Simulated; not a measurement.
# WS2 (1T sheet): Hubbard U and Hund's J by constrained RPA, part 2 of 2

Aim: U, U′ and J for the W t2g shell of WS2 (1T sheet).

Non-magnetic PBE, then constrained RPA, plane waves, PAW.

So far. Step 3 (Constrained RPA: W t2g + anion p, bands v7 to c2, 6×6×1 …): On the W t2g shell, screening brings the on-site interaction from 12.4 eV down to U = 4.43 eV.

**4. Constrained RPA: W d + anion p, bands v7 to c4, 6×6×1 mesh, medium accuracy**

Level of this step: constrained RPA on PBE, plane waves, PAW.

The input, input.yaml:

```yaml
crystal:
  lattice:
    - [0.0, 2.26637089, 2.26637089]
    - [2.26637089, -2.26637089, 0.0]
    - [17.09949059, 17.09949059, -17.09949059]
  atoms:
    - { symbol: W, position: [0.0, 0.0, 0.3192165679] }
    - { symbol: S, position: [0.3333333333, 0.6666666667, 0.3725653764] }
    - { symbol: S, position: [0.6666666667, 0.3333333333, 0.2658677593] }
  periodic: [true, true, false]
kpoints:
  mp_grid: { grid: [9, 9, 1] }
hamiltonian:
  xc: pbe
scf:
  occupations: { method: gaussian, width: 0.08 }
  n_extra_bands: 19
  max_iter: 150
  lower_state_search: "off"
output:
  crpa:
    kmesh: [6, 6, 1]
    target_bands: [v7, c4]
    projections: [{ species: W, l: d, shell: 5 }, { species: S, l: p, shell: 3 }]
  local_orbitals:
    kmesh: [12, 12, 1]
    orbitals: [{ species: W, l: d, shell: 5 }, { species: S, l: p, shell: 3 }]
    window: { bands: [v7, c4] }
    seedname: lo
```

The run is started by

```sh
$ dft run input.yaml --threads 8 --pin off --max-ram 14745MiB --backend cpu --events-out ev --progress --plain --runs-dir out
```

Numbers of over 12 decimals in the logs are rounded to 6 here.

Log:

```text
[...]
Crystal: 3 atoms, lattice volume = 263.491 Å³
Basis set: ecut = 420 eV, 5211 PW (Γ)
Bands: 32, of which v1, the nominal top of the filled ones, is band 13 counted from 1 (12 counted from 0)
Symmetry: 12 space group operations
[...]
k-points: 12 of 81
[...]
SCF iter   1: F=—  HF=-12190.545570 eV  |F-HF|=—  |Δ(HF+E_count)|=         —  Δρ=2.08e-3  dr2=8.94e-3  ethr=1.77e-3  ⟨swp⟩=12.7  Hψ=3401  notcnv=0  defer=92
[...]
SCF iter   6: F=-12190.547282 eV  HF=-12190.547282 eV  |F-HF|=4.49e-8  |Δ(HF+E_count)|=   2.92e-7  Δρ=4.96e-6  dr2=4.13e-8  ethr=3.85e-10  ⟨swp⟩=21.4  Hψ=3765  notcnv=0
SCF 1 converged in 6 iterations: F = -12190.547282 eV  dr2 = 4.13e-8
[...]
cRPA screening: q 1/36
cRPA screening: q 2/36
cRPA screening: q 6/36 (q-point 3)
cRPA screening: q 10/36 (q-point 4)
cRPA screening: q 12/36 (q-point 8)
cRPA screening: q 14/36 (q-point 9)
cRPA screening: q 18/36 (q-point 10)
cRPA screening: q 22/36 (q-point 11)
cRPA screening: q 26/36 (q-point 12)
cRPA screening: q 28/36 (q-point 15)
cRPA screening: q 30/36 (q-point 16)
cRPA screening: q 34/36 (q-point 17)
cRPA screening: q 36/36 (q-point 22)
SCF converged after 6 iterations
Free energy (F): -12190.547282 eV
[...]
Internal energy: -12190.546859 eV  (E = F + TS)
E sigma→0 (E₀):  -12190.547070 eV
Entropy (-TS):   -0.000422 eV (-0.141 meV/atom)
Fermi energy:    -4.949164 eV
[...]
--- Band table (eV; the first three rows and the last of 12) ---
  k-point 0: bands = [... 9 lower, -8.1142, -5.7569, -5.6771, -5.6771, -5.4382, -5.4382, -1.5023, -1.5023, ... 15 higher]
  k-point 1: bands = [... 9 lower, -7.6696, -7.0745, -6.4923, -5.8235, -4.7952, -4.6331, -2.0306, -1.5629, ... 15 higher]
  k-point 2: bands = [... 9 lower, -8.7943, -7.4035, -7.0368, -6.2575, -4.3210, -4.0467, -2.1931, -1.5021, ... 15 higher]
  k-point 11: bands = [... 9 lower, -9.0484, -9.0484, -8.9227, -4.2182, -4.2182, -4.0131, -1.2449, -1.2449, ... 15 higher]
  the weakly bound empty levels are not read free of the cell's end (no_gap_told)
[...]
bands read: the sum over 34 bands ends inside a degenerate multiplet in 3 slots, whose members it reads at an even weight; the widest, k=0: bands 34 to 35 (counted from 1) at 1/2 each
  χ-basis size per q: N_G = 855..981
[...]
Site 0, 5D, 5 of 5 d orbitals (Wannier functions 1, 2, 3, 4, 5; wannier90's mr 1, 2, 3, 4, 5):
      screened: U = 6.1066 eV, U' = 5.3811 eV, J = 0.3406 eV
      screened, to within: U = 1.9e-2 eV, U' = 1.9e-2 eV, J = 6.5e-4 eV
      bare: V = 12.1251 eV, V' = 11.1629 eV, J = 0.4504 eV
    Site 1, 3P, 3 of 3 p orbitals (Wannier functions 6, 7, 8; wannier90's mr 1, 2, 3):
      screened: U = 6.4494 eV, U' = 5.5194 eV, J = 0.4432 eV
      screened, to within: U = 1.7e-2 eV, U' = 1.7e-2 eV, J = 9.0e-4 eV
      bare: V = 12.2111 eV, V' = 10.8062 eV, J = 0.6627 eV
    Site 2, 3P, 3 of 3 p orbitals (Wannier functions 9, 10, 11; wannier90's mr 1, 2, 3):
      screened: U = 6.4494 eV, U' = 5.5194 eV, J = 0.4432 eV
      screened, to within: U = 1.7e-2 eV, U' = 1.7e-2 eV, J = 9.0e-4 eV
      bare: V = 12.2111 eV, V' = 10.8062 eV, J = 0.6627 eV
[...]
```

The job ended after 2.5 min (8 threads of Arm Neoverse V2, shared host; peak memory 2.7 GiB; 19 min of CPU time).

This step gave:

```yaml
u: 6.107 eV
u_prime_inter_orbital: 5.381 eV
j: 0.3406 eV
bare_v: 12.13 eV
bare_j: 0.4504 eV
stated_bound_on_u: 0.01866 eV
u_over_bare_v: 0.5036
electrons_in_the_window: 14.00
head_of_the_constrained_inverse_dielectric_matrix: 0.8166
least_eigenvalue_of_the_projection_s_overlap: 0.2010
target_functions: 11
bands_in_the_sums: 34
r_m_s_miss_of_the_model_bands: 0.004147 eV
width_of_the_target_bands: 12.08 eV
weight_of_the_projected_orbitals_in_the_window: 0.9155
```

On the W d shell, screening brings the on-site interaction from 12.1 eV down to U = 6.11 eV.

Kanamori averages over each shell's functions. Crpa shells, by row:

| site | element | shell | orbitals | U (eV) | U' (eV) | J (eV) | bare V (eV) | bare V' (eV) | bare J (eV) | bound on U (eV) |
| --- | --- | --- | --- | --- | --- | --- | --- | --- | --- | --- |
| 1 | W | 5D | 5 | 6.107 | 5.381 | 0.3406 | 12.13 | 11.16 | 0.4504 | 0.01866 |
| 2 | S | 3P | 3 | 6.449 | 5.519 | 0.4432 | 12.21 | 10.81 | 0.6627 | 0.01694 |
| 3 | S | 3P | 3 | 6.449 | 5.519 | 0.4432 | 12.21 | 10.81 | 0.6627 | 0.01694 |

Density-density elements U_iijj, eV. U matrix, by row:

| orbital | W1 dz2 | W1 dxz | W1 dyz | W1 dx2-y2 | W1 dxy | S2 pz | S2 px | S2 py | S3 pz | S3 px | S3 py |
| --- | --- | --- | --- | --- | --- | --- | --- | --- | --- | --- | --- |
| W1 dz2 | 5.858 | 5.471 | 5.471 | 5.065 | 5.212 | 2.998 | 3.191 | 2.989 | 3.511 | 3.234 | 3.234 |
| W1 dxz | 5.471 | 6.272 | 5.479 | 5.299 | 5.479 | 3.193 | 3.424 | 3.14 | 3.424 | 3.193 | 3.14 |
| W1 dyz | 5.471 | 5.479 | 6.272 | 5.299 | 5.479 | 2.971 | 3.157 | 2.971 | 3.424 | 3.14 | 3.193 |
| W1 dx2-y2 | 5.065 | 5.299 | 5.299 | 5.858 | 5.557 | 3.149 | 3.405 | 3.158 | 3.085 | 2.913 | 2.913 |
| W1 dxy | 5.212 | 5.479 | 5.479 | 5.557 | 6.272 | 3.14 | 3.424 | 3.193 | 3.157 | 2.971 | 2.971 |
| S2 pz | 2.998 | 3.193 | 2.971 | 3.149 | 3.14 | 6.449 | 5.519 | 5.519 | 2.587 | 2.6 | 2.533 |
| S2 px | 3.191 | 3.424 | 3.157 | 3.405 | 3.424 | 5.519 | 6.449 | 5.519 | 2.6 | 2.587 | 2.533 |
| S2 py | 2.989 | 3.14 | 2.971 | 3.158 | 3.193 | 5.519 | 5.519 | 6.449 | 2.533 | 2.533 | 2.484 |
| S3 pz | 3.511 | 3.424 | 3.424 | 3.085 | 3.157 | 2.587 | 2.6 | 2.533 | 6.449 | 5.519 | 5.519 |
| S3 px | 3.234 | 3.193 | 3.14 | 2.913 | 2.971 | 2.6 | 2.587 | 2.533 | 5.519 | 6.449 | 5.519 |
| S3 py | 3.234 | 3.14 | 3.193 | 2.913 | 2.971 | 2.533 | 2.533 | 2.484 | 5.519 | 5.519 | 6.449 |

Exchange elements U_ijji, eV. J matrix, by row:

| orbital | W1 dz2 | W1 dxz | W1 dyz | W1 dx2-y2 | W1 dxy | S2 pz | S2 px | S2 py | S3 pz | S3 px | S3 py |
| --- | --- | --- | --- | --- | --- | --- | --- | --- | --- | --- | --- |
| W1 dz2 | - | 0.275 | 0.275 | 0.396 | 0.383 | 0.017 | 0.051 | 0.026 | 0.147 | 0.072 | 0.072 |
| W1 dxz | 0.275 | - | 0.381 | 0.347 | 0.381 | 0.048 | 0.087 | 0.01 | 0.087 | 0.048 | 0.01 |
| W1 dyz | 0.275 | 0.381 | - | 0.347 | 0.381 | 0.005 | 0.023 | 0.005 | 0.087 | 0.01 | 0.048 |
| W1 dx2-y2 | 0.396 | 0.347 | 0.347 | - | 0.239 | 0.059 | 0.115 | 0.05 | 0.019 | 0.005 | 0.005 |
| W1 dxy | 0.383 | 0.381 | 0.381 | 0.239 | - | 0.01 | 0.087 | 0.048 | 0.023 | 0.005 | 0.005 |
| S2 pz | 0.017 | 0.048 | 0.005 | 0.059 | 0.01 | - | 0.443 | 0.443 | 0.006 | 0.008 | 0.006 |
| S2 px | 0.051 | 0.087 | 0.023 | 0.115 | 0.087 | 0.443 | - | 0.443 | 0.008 | 0.006 | 0.006 |
| S2 py | 0.026 | 0.01 | 0.005 | 0.05 | 0.048 | 0.443 | 0.443 | - | 0.006 | 0.006 | 0.001 |
| S3 pz | 0.147 | 0.087 | 0.087 | 0.019 | 0.023 | 0.006 | 0.008 | 0.006 | - | 0.443 | 0.443 |
| S3 px | 0.072 | 0.048 | 0.01 | 0.005 | 0.005 | 0.008 | 0.006 | 0.006 | 0.443 | - | 0.443 |
| S3 py | 0.072 | 0.01 | 0.048 | 0.005 | 0.005 | 0.006 | 0.006 | 0.001 | 0.443 | 0.443 | - |

Projected local orbitals of the target window. Electronic bands along the path, in eV, zero at the Fermi level; # counts the bands kept:

| point | #4 | #5 | #6 | #7 | #8 | #9 | #10 | #11 |
| --- | --- | --- | --- | --- | --- | --- | --- | --- |
| Γ | -3.17 | -0.81 | -0.73 | -0.73 | -0.49 | -0.49 | 3.45 | 3.45 |
| halfway | -3.86 | -2.53 | -2.13 | -1.47 | 0.77 | 1.00 | 2.91 | 3.50 |
| M | -4.23 | -3.13 | -2.12 | -1.89 | 1.68 | 2.37 | 3.84 | 4.13 |
| halfway | -4.35 | -3.93 | -3.25 | -0.66 | 1.42 | 1.91 | 3.06 | 4.31 |
| K | -4.10 | -4.10 | -3.97 | 0.73 | 0.73 | 0.94 | 3.70 | 3.70 |
| halfway | -3.71 | -3.58 | -2.35 | -0.62 | 0.11 | 1.56 | 2.64 | 3.72 |
| Γ | -3.17 | -0.81 | -0.73 | -0.73 | -0.49 | -0.49 | 3.45 | 3.45 |

The same for Kohn-Sham, solved directly:

| point | #4 | #5 | #6 | #7 | #8 | #9 | #10 | #11 |
| --- | --- | --- | --- | --- | --- | --- | --- | --- |
| Γ | -3.17 | -0.81 | -0.73 | -0.73 | -0.49 | -0.49 | 3.45 | 3.45 |
| M | -4.23 | -3.13 | -2.12 | -1.89 | 1.68 | 2.37 | 3.84 | 4.13 |
| K | -4.10 | -4.10 | -3.97 | 0.73 | 0.73 | 0.94 | 3.70 | 3.70 |
| Γ | -3.17 | -0.81 | -0.73 | -0.73 | -0.49 | -0.49 | 3.45 | 3.45 |

Onsite levels, by row:

| orbital | level less Fermi level (eV) |
| --- | --- |
| W1 dz2 | 0.2377 |
| W1 dxz | -1.097 |
| W1 dyz | -1.097 |
| W1 dx2-y2 | 0.2377 |
| W1 dxy | -1.097 |
| S2 pz | -2.553 |
| S2 px | -2.553 |
| S2 py | -2.553 |
| S3 pz | -2.553 |
| S3 px | -2.553 |
| S3 py | -2.553 |

Largest distinct elements between sites. Hoppings, by row:

| from | to | cell | distance (Å) | t (eV) |
| --- | --- | --- | --- | --- |
| S3 pz | W1 dz2 | 0 0 0 | 2.433 | 2.179 |
| S3 px | W1 dx2-y2 | 1 1 0 | 2.433 | -1.887 |
| W1 dxy | S3 px | -1 0 0 | 2.433 | 1.161 |
| S2 py | W1 dz2 | 0 1 0 | 2.433 | -1.089 |
| W1 dxz | W1 dxz | -1 -1 0 | 3.205 | -0.8704 |
| S3 py | S3 px | 0 -1 0 | 3.205 | -0.7382 |
| S2 py | S3 pz | 0 1 0 | 3.662 | -0.4015 |
| S2 px | S2 py | 0 1 0 | 3.205 | -0.3821 |
| W1 dz2 | W1 dxy | 0 -1 0 | 3.205 | -0.3745 |
| W1 dx2-y2 | W1 dx2-y2 | 0 1 0 | 3.205 | -0.3611 |
| W1 dxz | W1 dx2-y2 | 1 1 0 | 3.205 | -0.3243 |
| W1 dxy | W1 dyz | -1 -1 0 | 3.205 | 0.3005 |

**5. The windows together**

Times are wall times on 8 threads of Arm Neoverse V2, shared host, good to a factor of about two.

| target | bands | functions | width (eV) | bare V (eV) | U (eV) | U′ (eV) | J (eV) | U/V | time |
| --- | --- | --- | --- | --- | --- | --- | --- | --- | --- |
| W t2g + anion p | v7–c2 | 9 | 9.85 | 12.37 | 4.43 | 3.65 | 0.36 | 0.36 | 1.9 min |
| W d + anion p | v7–c4 | 11 | 12.08 | 12.13 | 6.11 | 5.38 | 0.34 | 0.50 | 2.5 min |

**6. Summary of results**

| Quantity | Value |
| --- | --- |
| W t2g + anion p | U 4.43 eV, U′ 3.65 eV, J 0.36 eV, bare V 12.4 eV |
| W d + anion p | U 6.11 eV, U′ 5.38 eV, J 0.34 eV, bare V 12.1 eV |
| method | constrained RPA on non-magnetic PBE, 6×6×1 mesh, static; search for lower states off |

**Reading.** For W t2g + anion p, screening cuts the on-site interaction from 12.37 eV to 4.43 eV (36 %), while J goes only from 0.50 eV to 0.36 eV: the monopole is screened far more than the multipoles. U − 2J differs from U′ by +0.06 eV, so the Kanamori relation holds well. With the window W d + anion p U becomes 6.11 eV and the bare V 12.13 eV, so U/V goes from 0.36 to 0.50. The parent state is non-magnetic and the interaction static (zero frequency); U depends on the window and the orbitals, so it belongs to this model alone. The bands cross the Fermi level under this constraint, which need not be the crystal's state: magnetic order, correlation or a lattice distortion may open a gap. Spin-orbit coupling, which is strong for atoms this heavy, is left out. A window that holds the anion p bands defines a model with explicit ligands; its U belongs to that model and is not the U of DFT+U.

[Paths, hosts, dates, memory and timing lines, banners, echoed tables and standing remarks are left out of the program output.]

[Logs are printed without paths, hosts, clocks, repeated set-up lines and the standing remarks that a program may print on its own settings, such as how far it seeks lower states.]

[Runs of the session that timed out or met a known fault of the program may be left out.]

[Hosts, paths, dates, database ids (printed as entryN), source tags and the programs' standing remarks are cut or masked in the printed files.]
